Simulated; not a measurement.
1T-TaSeTe monolayer in a perpendicular field. The cell holds 3 atoms: 1 Te, 1 Ta and 1 Se. Cell: a = 3.550 Å, b = 3.550 Å, c = 21.498 Å, α = 90.0°, β = 90.0°, γ = 120.0°. Vacuum lies along c. The calculation used plane-wave DFT, PBE-D3(BJ), built-in PAW (and 1 further level or step), with cutoff 420 eV, 12×12×1 k-mesh, smearing width 0.02585 eV, 1 layers, stack 1T-TaSeTe monolayer, PAW set soft 2 in one of its runs. The gap without field is none. The work function, upper face is 4.65 eV, the step between the vacuum levels is 0.490 eV and the equivalent conductor thickness, atoms held is 5.92 Å. It took 4 runs, 4.4 min in all on 2 threads of Arm Neoverse V1, shared host (the runs of this entry). The induced dipole equals that of a perfect conductor 5.92 Å thick, while the outer atoms lie 3.50 Å apart. The two faces differ: the vacuum level above lies 0.49 eV higher than the one below. The program's warnings: xc potential rough in thin density. There is no gap over 0.03 eV, with or without the field. The first relaxation ran with spin and lost its moment, and the later runs have none; other magnetic states were not tried. Spin-orbit coupling is left out, which matters for the bands of elements this heavy.

```
Te Ta Se
1.0
     3.55019    0.00000    0.00000
    -1.77509    3.07455    0.00000
     0.00000    0.00000   21.49796
Te Ta Se
1 1 1
Direct
  0.66667 0.33333 0.41864
  0.00000 0.00000 0.50696
  0.33333 0.66667 0.58136
```

[Logs are printed without paths, hosts, clocks, repeated set-up lines and the standing remarks that a program may print on its own settings, such as how far it seeks lower states.]

[Hosts, paths, dates, database ids (printed as entryN), source tags and the programs' standing remarks are cut or masked in the printed files.]

[Maps of the electrostatic potential energy from the program leave out the sawtooth potential of an applied field or a dipole correction, so their vacuum need not be flat; planar profiles and work functions include it.]
